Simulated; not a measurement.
# Ti on Al(110), quarter in the top layer, both faces: core shifts and d bands, part 2 of 4

Wanted: the photoemission signature of Ti on Al(110), quarter in the top layer, both faces.

DFT, PBE, plane-wave PAW, default files, scalar-relativistic.

So far, work function, upper face (eV): step 2 (the clean face) 3.90.

### 3. Relaxation

System of this step: TiAl11. The cell holds 24 atoms: 2 Ti and 22 Al. Its edges and angles: a = 8.080 Å, b = 5.713 Å, c = 21.142 Å, α = 90.0°, β = 90.0°, γ = 90.0°. It derives from Al. How the cell was made: overlayer; added: Ti; how: quarter in the top layer, both faces. Regions: L1, 4 atoms (3 Al and 1 Ti); L2, 4 atoms (4 Al); L3, 4 atoms (4 Al); mid, 4 atoms (4 Al); rest, 8 atoms (7 Al and 1 Ti). Vacuum lies along c.

Levels and vacuum steps follow bond lengths, so the atoms are relaxed first. 8 atoms are held to stand for the bulk.

input.yaml reads:

```yaml
crystal:
  lattice:
    - [8.08, 0.0, 0.0]
    - [0.0, 5.713422792, 0.0]
    - [0.0, 0.0, 21.14177849]
  atoms:
    - { symbol: Ti, position: [0.0, 0.0, 0.668902027] }
    - { symbol: Al, position: [0.5, 0.0, 0.668902027] }
    - { symbol: Al, position: [0.0, 0.5, 0.668902027] }
    - { symbol: Al, position: [0.5, 0.5, 0.668902027] }
    - { symbol: Al, position: [0.25, 0.25, 0.601341216] }
    - { symbol: Al, position: [0.75, 0.25, 0.601341216] }
    - { symbol: Al, position: [0.25, 0.75, 0.601341216] }
    - { symbol: Al, position: [0.75, 0.75, 0.601341216] }
    - { symbol: Al, position: [0.0, 0.0, 0.533780405] }
    - { symbol: Al, position: [0.5, 0.0, 0.533780405] }
    - { symbol: Al, position: [0.0, 0.5, 0.533780405] }
    - { symbol: Al, position: [0.5, 0.5, 0.533780405] }
    - { symbol: Al, position: [0.25, 0.25, 0.466219595] }
    - { symbol: Al, position: [0.75, 0.25, 0.466219595] }
    - { symbol: Al, position: [0.25, 0.75, 0.466219595] }
    - { symbol: Al, position: [0.75, 0.75, 0.466219595] }
    - { symbol: Al, position: [0.0, 0.0, 0.398658784] }
    - { symbol: Al, position: [0.5, 0.0, 0.398658784] }
    - { symbol: Al, position: [0.0, 0.5, 0.398658784] }
    - { symbol: Al, position: [0.5, 0.5, 0.398658784] }
    - { symbol: Ti, position: [0.25, 0.25, 0.331097973] }
    - { symbol: Al, position: [0.75, 0.25, 0.331097973] }
    - { symbol: Al, position: [0.25, 0.75, 0.331097973] }
    - { symbol: Al, position: [0.75, 0.75, 0.331097973] }
kpoints:
  mp_grid: { grid: [4, 6, 1] }
scf:
  occupations: { method: fermi_dirac, width: 0.05 }
  n_extra_bands: 18
hamiltonian:
  xc: pbe
  pseudopotentials: { kind: paw }
output:
  forces: true
  write_potential: true
  volumetric_format: []
relax:
  f_tol: 0.03
  max_steps: 45
  constraints: [{ sites: [8, 9, 10, 11, 12, 13, 14, 15] }]
```

Launch:

```
> dft run input.yaml --threads 4 --pin off --max-ram 12288MiB --backend cpu --events-out ev --progress --plain --runs-dir out
```

Numbers of over 12 decimals in the logs are rounded to 6 here.

The program printed:

```text
[...]
Crystal: 24 atoms, lattice volume = 975.999 Å³
Basis set: ecut = 420 eV, 19159 PW (Γ), exchange–correlation on 120×80×288 points (8 copies of the dense FFT grid, shifted against one another)
Bands: 63, of which v1, the nominal top of the filled ones, is band 45 counted from 1 (44 counted from 0)
Symmetry: 2 space group operations
[...]
k-points: 14 of 24
[...]
SCF iter   1: F=—  HF=-16818.224922 eV  |F-HF|=—  |Δ(HF+E_count)|=         —  Δρ=2.64e-3  dr2=2.80e-1  ethr=1.77e-3  ⟨swp⟩=8.9  Hψ=4968  notcnv=0
[...]
SCF iter   6: F=-16818.218101 eV  HF=-16818.218102 eV  |F-HF|=4.42e-7  |Δ(HF+E_count)|=   5.05e-6  Δρ=1.69e-5  dr2=2.71e-6  ethr=2.50e-8  ⟨swp⟩=15.5  Hψ=8967  notcnv=0
SCF 1 converged in 6 iterations: F = -16818.218101 eV  dr2 = 2.71e-6
[...]
relax step   1: F+E_penalty+E_count = -16818.21810148 eV  Δ(F+E_penalty+E_count) = +0.000e0 eV  max|allowed force component| = 1.330e0 eV/Å  Δτ_max = 0.0000 Å  (6 SCF iters, dr2 threshold 2.25e-5 eV, accepted)
[...]
SCF iter   6: F=-16818.644277 eV  HF=-16818.644283 eV  |F-HF|=6.24e-6  |Δ(HF+E_count)|=   4.96e-5  Δρ=2.78e-5  dr2=1.12e-5  ethr=1.11e-7  ⟨swp⟩=13.6  Hψ=8790  notcnv=0
SCF 2 converged in 6 iterations: F = -16818.644277 eV  dr2 = 1.12e-5
relax step   2: F+E_penalty+E_count = -16818.64427665 eV  Δ(F+E_penalty+E_count) = -4.262e-1 eV  max|allowed force component| = 2.202e-1 eV/Å  Δτ_max = 0.1950 Å  (6 SCF iters, dr2 threshold 1.00e-4 eV, accepted)
[...]
SCF iter   5: F=-16818.676640 eV  HF=-16818.676640 eV  |F-HF|=8.31e-9  |Δ(HF+E_count)|=   2.60e-6  Δρ=1.20e-5  dr2=2.12e-6  ethr=3.37e-9  ⟨swp⟩=14.1  Hψ=8677  notcnv=0
SCF 3 converged in 5 iterations: F = -16818.676640 eV  dr2 = 2.12e-6
  Residual-converged pass: ⟨swp⟩=1.0  Hψ=938  notcnv=0  max |occ|·‖R‖ = 7.1e-9 eV (tolerance 1.0e-8 eV)  dr2=2.12e-6  dr2_onsite=9.38e-8  max |Δocc| = 3.7e-11
relax step   3: F+E_penalty+E_count = -16818.67664009 eV  Δ(F+E_penalty+E_count) = -3.236e-2 eV  max|allowed force component| = 7.459e-2 eV/Å  Δτ_max = 0.0844 Å  (5 SCF iters, dr2 threshold 3.03e-6 eV, accepted)
SCF iter   1: F=—  HF=-16818.680282 eV  |F-HF|=—  |Δ(HF+E_count)|=         —  Δρ=6.05e-4  dr2=1.97e-2  ethr=3.11e-5  ⟨swp⟩=2.0  Hψ=1879  notcnv=0  defer=25
[...]
SCF iter   6: F=-16818.679496 eV  HF=-16818.679496 eV  |F-HF|=1.42e-8  |Δ(HF+E_count)|=   1.60e-7  Δρ=1.60e-6  dr2=4.58e-8  ethr=1.11e-10  ⟨swp⟩=12.9  Hψ=6870  notcnv=0
SCF 4 converged in 6 iterations: F = -16818.679496 eV  dr2 = 4.58e-8
relax step   4: F+E_penalty+E_count = -16818.67949592 eV  Δ(F+E_penalty+E_count) = -2.856e-3 eV  max|allowed force component| = 6.159e-3 eV/Å  Δτ_max = 0.0192 Å  (6 SCF iters, accepted)
NSCF: frozen V_eff on 14 k-points
[...]
SCF converged after 6 iterations
Free energy (F): -16818.679496 eV
[...]
Internal energy: -16818.555409 eV  (E = F + TS)
E sigma→0 (E₀):  -16818.617453 eV
Entropy (-TS):   -0.124087 eV (-5.170 meV/atom)
Fermi energy:    1.247279 eV
[...]
--- Forces (eV/Å), atoms counted from 1 ---
  atom   1  Ti    -0.00532065    -0.00334596     0.00178048
  atom   2  Al     0.00392478     0.00235648     0.00017732
  atom   3  Al    -0.00121421     0.00065331     0.00151903
  atom   4  Al    -0.00038265    -0.00214703     0.00372130
  atom   5  Al     0.00223883    -0.00127890    -0.00027099
  atom   6  Al    -0.00115522     0.00127235    -0.00542404
  atom   7  Al     0.00284899    -0.00204951     0.00615881
  atom   8  Al    -0.00057336    -0.00371879     0.00046078
  atom   9  Al     0.02622724    -0.00448525    -0.36986788
  atom  10  Al    -0.00735230     0.03817051    -0.11262560
  atom  11  Al     0.01047411     0.00478020    -0.23113642
  atom  12  Al    -0.03666793    -0.01123294    -0.08792249
  atom  13  Al    -0.02622724     0.00448525     0.36986788
  atom  14  Al     0.00735230    -0.03817051     0.11262560
  atom  15  Al    -0.01047411    -0.00478020     0.23113642
  atom  16  Al     0.03666793     0.01123294     0.08792249
  atom  17  Al    -0.00223883     0.00127890     0.00027099
  atom  18  Al     0.00115522    -0.00127235     0.00542404
  atom  19  Al    -0.00284899     0.00204951    -0.00615881
  atom  20  Al     0.00057336     0.00371879    -0.00046078
  atom  21  Ti     0.00532065     0.00334596    -0.00178048
  atom  22  Al    -0.00392478    -0.00235648    -0.00017732
  atom  23  Al     0.00121421    -0.00065331    -0.00151903
  atom  24  Al     0.00038265     0.00214703    -0.00372130
  max |Σ_I F_I| component: 6.55e-17 eV/Å
--- Band table (eV; the first three rows and the last of 14) ---
  k-point 0: bands = [... 41 lower, 0.4499, 0.5301, 0.9640, 1.0018, 1.0223, 1.2653, 1.2967, 1.6717, ... 14 higher]
  k-point 1: bands = [... 41 lower, 0.7875, 0.8235, 0.9236, 0.9487, 1.1064, 1.1874, 1.3553, 1.4608, ... 14 higher]
  k-point 2: bands = [... 41 lower, 0.6340, 0.8020, 0.8890, 1.0608, 1.2541, 1.3416, 1.4283, 1.7483, ... 14 higher]
  k-point 13: bands = [... 41 lower, 0.8464, 1.0063, 1.0882, 1.4116, 1.6955, 1.7236, 1.8406, 1.9638, ... 14 higher]
--- Relaxed structure (4 steps of the walk, 4 accepted, 0 SCFs on fresh bases) ---
  F+E_penalty+E_count = -16818.67949592 eV   max|allowed force component| = 6.159e-3 eV/Å
  atoms:
    - { symbol: Ti, position: [-0.0023262, -0.000721612, 0.658936] }
    - { symbol: Al, position: [0.500781, 0.00207825, 0.666338] }
    - { symbol: Al, position: [-0.000177798, 0.497791, 0.667570] }
    - { symbol: Al, position: [0.498065, 0.497333, 0.663699] }
    - { symbol: Al, position: [0.245683, 0.248033, 0.602988] }
    - { symbol: Al, position: [0.751524, 0.248274, 0.603986] }
    - { symbol: Al, position: [0.247621, 0.751260, 0.605731] }
    - { symbol: Al, position: [0.752043, 0.748000, 0.603091] }
    - { symbol: Al, position: [0.0, 0.0, 0.533780] }
    - { symbol: Al, position: [0.5, 0.0, 0.533780] }
    - { symbol: Al, position: [0.0, 0.5, 0.533780] }
    - { symbol: Al, position: [0.5, 0.5, 0.533780] }
    - { symbol: Al, position: [0.25, 0.25, 0.466219595] }
    - { symbol: Al, position: [0.75, 0.25, 0.466219595] }
    - { symbol: Al, position: [0.25, 0.750000, 0.466219595] }
    - { symbol: Al, position: [0.75, 0.750000, 0.466219595] }
    - { symbol: Al, position: [0.00431718, 0.00196736, 0.397012] }
    - { symbol: Al, position: [0.498476, 0.00172594, 0.396014] }
    - { symbol: Al, position: [0.00237878, 0.498740, 0.394269] }
    - { symbol: Al, position: [0.497957, 0.502000, 0.396909] }
    - { symbol: Ti, position: [0.252326, 0.250722, 0.341064] }
    - { symbol: Al, position: [0.749219, 0.247922, 0.333662] }
    - { symbol: Al, position: [0.250178, 0.752209, 0.332430] }
    - { symbol: Al, position: [0.751935, 0.752667, 0.336301] }
```

Wall time 64 s (4 threads of Arm Neoverse V2, shared host); peak memory 2.3 GiB.

Step by step:

| step | energy less that of the first step (eV) | largest force component (eV/Å) |
| --- | --- | --- |
| 1 | 0.0000 | 1.3304 |
| 2 | -0.4262 | 0.2202 |
| 3 | -0.4585 | 0.0746 |
| 4 | -0.4614 | 0.0062 |

Forces are held to the 2 operations that the run works with; a distortion that breaks them can't arise in this run.

The atoms that moved most (Å):

| atom | dx | dy | dz | length |
| --- | --- | --- | --- | --- |
| Ti21 | 0.019 | 0.004 | 0.211 | 0.212 |
| Ti1 | -0.019 | -0.004 | -0.211 | 0.212 |
| Al24 | 0.016 | 0.015 | 0.110 | 0.112 |
| Al4 | -0.016 | -0.015 | -0.110 | 0.112 |
| Al7 | -0.019 | 0.007 | 0.093 | 0.095 |
| Al19 | 0.019 | -0.007 | -0.093 | 0.095 |
| Al6 | 0.012 | -0.010 | 0.056 | 0.058 |
| Al18 | -0.012 | 0.010 | -0.056 | 0.058 |

This step gave:

- free energy: -16818.6795 eV
- energy at zero smearing: -16818.6175 eV
- smearing term TS: 0.1241 eV
- Fermi energy: 1.247 eV
- symmetry operations: 2
- work function, upper face: 3.776 eV
- work function, lower face: 3.776 eV

The relaxation ends 19 meV an atom lower, with a largest force component of 0.0062 eV/Å on the free atoms. Between step 2 and this run (24 atoms) the value for the work function, upper face moves from 3.90 eV to 3.78 eV (-3 %).

### 4. Bands by layer

The main run: bands along the zone's path, each state's share in the top and middle regions, the DOS and the planar potential. The cell holds 4 small cells, so the bands are unfolded.

input.yaml reads:

```yaml
crystal:
  lattice:
    - [8.08, 0.0, 0.0]
    - [0.0, 5.713422792, 0.0]
    - [0.0, 0.0, 21.14177849]
  atoms:
    - { symbol: Ti, position: [-0.0023262014, -0.0007216118, 0.6589363715] }
    - { symbol: Al, position: [0.5007808309, 0.0020782459, 0.6663381678] }
    - { symbol: Al, position: [-0.0001777976, 0.4977908941, 0.6675704017] }
    - { symbol: Al, position: [0.4980649682, 0.497333095, 0.6636987782] }
    - { symbol: Al, position: [0.2456828188, 0.248032636, 0.6029884226] }
    - { symbol: Al, position: [0.7515237893, 0.2482740601, 0.603985796] }
    - { symbol: Al, position: [0.2476212203, 0.7512596777, 0.6057314797] }
    - { symbol: Al, position: [0.752042797, 0.7480002721, 0.6030905948] }
    - { symbol: Al, position: [0.0, 0.0, 0.533780405] }
    - { symbol: Al, position: [0.5, 0.0, 0.533780405] }
    - { symbol: Al, position: [0.0, 0.5, 0.533780405] }
    - { symbol: Al, position: [0.5, 0.5, 0.533780405] }
    - { symbol: Al, position: [0.25, 0.25, 0.466219595] }
    - { symbol: Al, position: [0.75, 0.25, 0.466219595] }
    - { symbol: Al, position: [0.25, 0.75, 0.466219595] }
    - { symbol: Al, position: [0.75, 0.75, 0.466219595] }
    - { symbol: Al, position: [0.0043171812, 0.001967364, 0.3970115774] }
    - { symbol: Al, position: [0.4984762107, 0.0017259399, 0.396014204] }
    - { symbol: Al, position: [0.0023787797, 0.4987403223, 0.3942685203] }
    - { symbol: Al, position: [0.497957203, 0.5019997279, 0.3969094052] }
    - { symbol: Ti, position: [0.2523262014, 0.2507216118, 0.3410636285] }
    - { symbol: Al, position: [0.7492191691, 0.2479217541, 0.3336618322] }
    - { symbol: Al, position: [0.2501777976, 0.7522091059, 0.3324295983] }
    - { symbol: Al, position: [0.7519350318, 0.752666905, 0.3363012218] }
kpoints:
  mp_grid: { grid: [6, 8, 1] }
scf:
  occupations: { method: fermi_dirac, width: 0.05 }
  n_extra_bands: 26
hamiltonian:
  xc: pbe
  pseudopotentials: { kind: paw }
output:
  forces: true
  write_potential: true
  volumetric_format: []
  efg: { contact_densities: true }
  dos:
    projected:
      site_lists:
        layer_1: [3, 2, 1, 0]
        layer_2: [7, 6, 5, 4]
        layer_3: [8, 9, 10, 11]
        middle: [12, 13, 14, 15]
        other_layers: [16, 17, 18, 19, 20, 21, 22, 23]
    de: 0.05
    e_range: [-30, 12]
    method: { smearing: { sigma: 0.15, scheme: gaussian } }
  eigenstates:
    kpoints:
      - [0.0, 0.0, 0.0]
      - [-0.125, 0.0, 0.0]
      - [-0.25, 0.0, 0.0]
      - [-0.375, 0.0, 0.0]
      - [0.5, 0.0, 0.0]
      - [0.375, 0.0, 0.0]
      # [... 9 more points ...]
      - [0.0, -0.2, 0.0]
      - [0.0, -0.1, 0.0]
    e_range: [-8.0, 4.0]
    unfold:
      supercell_matrix: [[2, 0, 0], [0, 2, 0], [0, 0, 1]]
      layers:
        axis: 3
        edges: [0.14637, 0.431615, 0.431715, 0.568334, 0.568434, 0.856768]
```

The program printed:

```text
[...]
Crystal: 24 atoms, lattice volume = 975.999 Å³
Basis set: ecut = 420 eV, 19159 PW (Γ), exchange–correlation on 120×80×288 points (8 copies of the dense FFT grid, shifted against one another)
Bands: 71, of which v1, the nominal top of the filled ones, is band 45 counted from 1 (44 counted from 0)
Symmetry: 2 space group operations
[...]
k-points: 26 of 48
[...]
SCF iter   1: F=—  HF=-16818.685753 eV  |F-HF|=—  |Δ(HF+E_count)|=         —  Δρ=2.06e-3  dr2=1.26e-1  ethr=1.77e-3  ⟨swp⟩=8.7  Hψ=10258  notcnv=0  defer=56
[...]
SCF iter   8: F=-16818.686042 eV  HF=-16818.686042 eV  |F-HF|=1.30e-9  |Δ(HF+E_count)|=   3.38e-8  Δρ=9.89e-7  dr2=1.85e-8  ethr=1.11e-10  ⟨swp⟩=30.5  Hψ=16801  notcnv=0
SCF 1 converged in 8 iterations: F = -16818.686042 eV  dr2 = 1.85e-8
[...]
SCF converged after 8 iterations
Free energy (F): -16818.686042 eV
[...]
Internal energy: -16818.565523 eV  (E = F + TS)
E sigma→0 (E₀):  -16818.625783 eV
Entropy (-TS):   -0.120519 eV (-5.022 meV/atom)
Fermi energy:    1.236897 eV
[...]
--- Forces (eV/Å), atoms counted from 1 ---
  atom   1  Ti     0.01516867    -0.01690753     0.01643554
  atom   2  Al    -0.01515873    -0.00173403    -0.02192420
  atom   3  Al    -0.02312617    -0.00380460    -0.02370566
  atom   4  Al     0.00483918    -0.00759174     0.00216270
  atom   5  Al     0.00678327    -0.01904137    -0.01708318
  atom   6  Al    -0.00119346    -0.01619071    -0.03112737
  atom   7  Al     0.01024993     0.01684936    -0.00245137
  atom   8  Al    -0.00514529     0.03401648    -0.00589823
  atom   9  Al     0.00095303    -0.00758959    -0.37318554
  atom  10  Al    -0.00665381     0.02306153    -0.11228547
  atom  11  Al    -0.01254320    -0.00866851    -0.22521954
  atom  12  Al    -0.03674532    -0.01226413    -0.12808915
  atom  13  Al    -0.00095303     0.00758959     0.37318554
  atom  14  Al     0.00665381    -0.02306153     0.11228547
  atom  15  Al     0.01254320     0.00866851     0.22521954
  atom  16  Al     0.03674532     0.01226413     0.12808915
  atom  17  Al    -0.00678327     0.01904137     0.01708318
  atom  18  Al     0.00119346     0.01619071     0.03112737
  atom  19  Al    -0.01024993    -0.01684936     0.00245137
  atom  20  Al     0.00514529    -0.03401648     0.00589823
  atom  21  Ti    -0.01516867     0.01690753    -0.01643554
  atom  22  Al     0.01515873     0.00173403     0.02192420
  atom  23  Al     0.02312617     0.00380460     0.02370566
  atom  24  Al    -0.00483918     0.00759174    -0.00216270
  max |Σ_I F_I| component: 5.29e-17 eV/Å
[...]
atom   1  Ti V_zz =    +5.954543   η = 0.6237   by run symmetry: allowed
            electrostatic potential = -2518.824445 V   contact ρ = 56783.513886 e/Å³
  atom   2  Al V_zz =    -1.697822   η = 0.7055   by run symmetry: allowed
            electrostatic potential = -1221.484281 V   contact ρ = 10090.043943 e/Å³
  atom   3  Al V_zz =    -4.013057   η = 0.1685   by run symmetry: allowed
            electrostatic potential = -1222.102477 V   contact ρ = 10089.714549 e/Å³
  atom   4  Al V_zz =    +1.769154   η = 0.5895   by run symmetry: allowed
            electrostatic potential = -1221.606188 V   contact ρ = 10090.060365 e/Å³
  atom   5  Al V_zz =    -1.683402   η = 0.5835   by run symmetry: allowed
            electrostatic potential = -1221.767218 V   contact ρ = 10087.093184 e/Å³
  atom   6  Al V_zz =    -1.620112   η = 0.4543   by run symmetry: allowed
            electrostatic potential = -1221.867321 V   contact ρ = 10087.086851 e/Å³
  atom   7  Al V_zz =    -1.769959   η = 0.5597   by run symmetry: allowed
            electrostatic potential = -1221.850467 V   contact ρ = 10087.283702 e/Å³
  atom   8  Al V_zz =    -1.630289   η = 0.6251   by run symmetry: allowed
            electrostatic potential = -1221.755982 V   contact ρ = 10087.012970 e/Å³
  atom   9  Al V_zz =    -2.276848   η = 0.1878   by run symmetry: allowed
            electrostatic potential = -1222.035671 V   contact ρ = 10086.712920 e/Å³
  atom  10  Al V_zz =    -0.763337   η = 0.5857   by run symmetry: allowed
            electrostatic potential = -1221.677143 V   contact ρ = 10086.613956 e/Å³
  atom  11  Al V_zz =    +0.668396   η = 0.5887   by run symmetry: allowed
            electrostatic potential = -1221.619682 V   contact ρ = 10087.101474 e/Å³
  atom  12  Al V_zz =    -0.864767   η = 0.4275   by run symmetry: allowed
            electrostatic potential = -1221.542548 V   contact ρ = 10086.981557 e/Å³
  atom  13  Al V_zz =    -2.276848   η = 0.1878   by run symmetry: allowed
            electrostatic potential = -1222.035671 V   contact ρ = 10086.712920 e/Å³
  atom  14  Al V_zz =    -0.763337   η = 0.5857   by run symmetry: allowed
            electrostatic potential = -1221.677143 V   contact ρ = 10086.613956 e/Å³
  atom  15  Al V_zz =    +0.668396   η = 0.5887   by run symmetry: allowed
            electrostatic potential = -1221.619682 V   contact ρ = 10087.101474 e/Å³
  atom  16  Al V_zz =    -0.864767   η = 0.4275   by run symmetry: allowed
            electrostatic potential = -1221.542548 V   contact ρ = 10086.981557 e/Å³
  atom  17  Al V_zz =    -1.683402   η = 0.5835   by run symmetry: allowed
            electrostatic potential = -1221.767218 V   contact ρ = 10087.093184 e/Å³
  atom  18  Al V_zz =    -1.620112   η = 0.4543   by run symmetry: allowed
            electrostatic potential = -1221.867321 V   contact ρ = 10087.086851 e/Å³
  atom  19  Al V_zz =    -1.769959   η = 0.5597   by run symmetry: allowed
            electrostatic potential = -1221.850467 V   contact ρ = 10087.283702 e/Å³
  atom  20  Al V_zz =    -1.630289   η = 0.6251   by run symmetry: allowed
            electrostatic potential = -1221.755982 V   contact ρ = 10087.012970 e/Å³
  atom  21  Ti V_zz =    +5.954543   η = 0.6237   by run symmetry: allowed
            electrostatic potential = -2518.824445 V   contact ρ = 56783.513886 e/Å³
  atom  22  Al V_zz =    -1.697822   η = 0.7055   by run symmetry: allowed
            electrostatic potential = -1221.484281 V   contact ρ = 10090.043943 e/Å³
  atom  23  Al V_zz =    -4.013057   η = 0.1685   by run symmetry: allowed
            electrostatic potential = -1222.102477 V   contact ρ = 10089.714549 e/Å³
  atom  24  Al V_zz =    +1.769154   η = 0.5895   by run symmetry: allowed
            electrostatic potential = -1221.606188 V   contact ρ = 10090.060365 e/Å³
--- Band table (eV; the first three rows and the last of 26) ---
  k-point 0: bands = [... 41 lower, 0.4572, 0.5400, 0.9731, 1.0089, 1.0307, 1.2711, 1.3012, 1.6802, ... 22 higher]
  k-point 1: bands = [... 41 lower, 0.7967, 0.8649, 0.8995, 0.9926, 1.0566, 1.2010, 1.3768, 1.5755, ... 22 higher]
  k-point 2: bands = [... 41 lower, 0.6168, 0.6550, 0.8142, 0.9380, 1.0790, 1.2221, 1.3694, 1.4222, ... 22 higher]
  k-point 25: bands = [... 41 lower, 0.8609, 1.0171, 1.0995, 1.4259, 1.7060, 1.7317, 1.8542, 1.9761, ... 22 higher]
```

It took 74 s on 4 threads; peak memory 3 GiB; 4.8 min of CPU time.

Numbers from this step:

| Property | Result |
| --- | --- |
| free energy | -16818.6860 eV |
| energy at zero smearing | -16818.6258 eV |
| smearing term TS | 0.1205 eV |
| Fermi energy | 1.237 eV |
| share of occupied states in no projected shell | 0.0146 of the occupied states in the window |
| DOS at the Fermi level | 14.59 states/eV/cell |
| work function, upper face | 3.779 eV |
| work function, lower face | 3.779 eV |

A(k,E), total over k along the path and E. Zero: Fermi level.

Ten even steps from '0' (0.03 eV⁻¹) to '9' (4.25 eV⁻¹), each cell a mean:
```
2232324333453444454353333222354242222
2111132333243435567445432344443442112
1122134322235444644654445453334542111
1223443323454454555534433433334433321
4434443476544565456554444334444733334
2333455423236554454655665443335433222
5323224544434534634487555334447223455
1331112433344557322337523655582112211
0011012244554562212213452582694111100
0112231244324741220011759318323410010
1122433323464143121101393435921253111
3211103355310012212344336462431014553
2213011300000114313221014678033100112
0131121000000111120111125955102100000
0121113000012100330001142292311431000
1211542111221000312235522624320033111
5103021121100011134432146104142012455
1331300000000011041113640000613200011
0132000000001110116665100000052431000
1215200000011100211100000000024134211
5130122211220002030000000000003412455
1410000121000020200000000000000361011
```
Columns: k along the path (Å⁻¹) from 0 to 3.75 (not evenly spaced); rows upwards: E (eV) from -7.7 to 3.07.

(Part 2 of 4 ends here.)

[Logs are printed without paths, hosts, clocks, repeated set-up lines and the standing remarks that a program may print on its own settings, such as how far it seeks lower states.]

[Hosts, paths, dates, database ids (printed as entryN), source tags and the programs' standing remarks are cut or masked in the printed files.]

[Maps of the electrostatic potential energy from the program leave out the sawtooth potential of an applied field or a dipole correction, so their vacuum need not be flat; work functions include it.]
